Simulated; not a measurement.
Rows from a G0W0 calculation on Zr2CO2/Zr2CO2 (MXene multilayer) (G0W0 on PBE, plane waves, PAW; PAW set soft_1; 6×6×1 mesh, 344 empty bands, screening to 50 eV, PAW set soft_1 files), in eV. Spin-orbit coupling is left out.

| row | k | band | start | Σx | Σc at the solution | Vxc |
| --- | --- | --- | --- | --- | --- | --- |
| A | Γ | c1 | -3.587 | -10.975 | -4.611 | -16.535 |
| B | (0.000, -0.500, 0.000) | v1 | -6.373 | -18.485 | 2.374 | -16.203 |
| C | (0.000, -0.500, 0.000) | v2 | -6.381 | -18.717 | 2.434 | -16.371 |
| D | (0.000, -0.500, 0.000) | c1 | -4.494 | -11.956 | -3.542 | -16.285 |
| E | (0.000, -0.500, 0.000) | c2 | -3.920 | -12.651 | -3.536 | -17.051 |
| F | Γ | v1 | -5.288 | -18.522 | 2.011 | -16.737 |

Give the quasiparticle energies and the shift of each level.

The quasiparticle equation reads E = start + Σx + Σc(E) − Vxc.

| row | E (eV) | shift (eV) |
| --- | --- | --- |
| A | -2.637 | +0.949 |
| B | -6.282 | +0.091 |
| C | -6.292 | +0.088 |
| D | -3.705 | +0.788 |
| E | -3.056 | +0.864 |
| F | -5.062 | +0.226 |

Limits: not at the basis limit; coarse mesh for a sheet; no spin-orbit coupling.

Wall times in the study that this comes from, which may hold more runs than are used here (Zr2CO2, cutoff 420 eV), all on 4 threads of Arm Neoverse V1, shared host:

| run | level | atoms | k-mesh | empty bands | screening cutoff | frequencies | wall time |
| --- | --- | --- | --- | --- | --- | --- | --- |
| cell relaxation | PBE-D3(BJ) | 5 | 9×9×1 | – | – | – | 15 s |
| SCF and bands | PBE | 5 | 6×6×1 | – | – | – | 3 s |
| G0W0 | PBE | 5 | 6×6×1 | 244 | 50 eV | contour deformation | 43 s |
| SCF and bands | HSE06 | 5 | 6×6×1 | – | – | – | 59 s |
| SCF and bands | PBE, spin-orbit | 5 | 6×6×1 | – | – | – | 11 s |
| G0W0 | PBE | 5 | 6×6×1 | 102 | 28 eV | contour deformation | 17 s |
| G0W0 (altered settings) | PBE | 5 | 3×3×1 | 230 | 100 eV | contour deformation | 20 s |
| cell relaxation | PBE-D3(BJ) | 10 | 9×9×1 | – | – | – | 91 s |
| SCF and bands | PBE | 10 | 6×6×1 | – | – | – | 9.5 s |
| SCF | PBE | 10 | 12×12×1 | – | – | – | 12 s |
| G0W0 | PBE | 10 | 6×6×1 | 344 | 50 eV | contour deformation | 3.1 min |
| SCF and bands | HSE06 | 10 | 6×6×1 | – | – | – | 2.7 min |
| SCF and bands | PBE, spin-orbit | 10 | 6×6×1 | – | – | – | 44 s |
| G0W0 | PBE | 10 | 6×6×1 | 144 | 28 eV | contour deformation | 73 s |

[Runs of the session that timed out or met a known fault of the program may be left out.]

[Cells called generated may have been cut or substituted from an entry of the Crystallography Open Database or the Materials Project.]

[Hosts, paths, dates, database ids (printed as entryN), source tags and the programs' standing remarks are cut or masked in the printed files.]
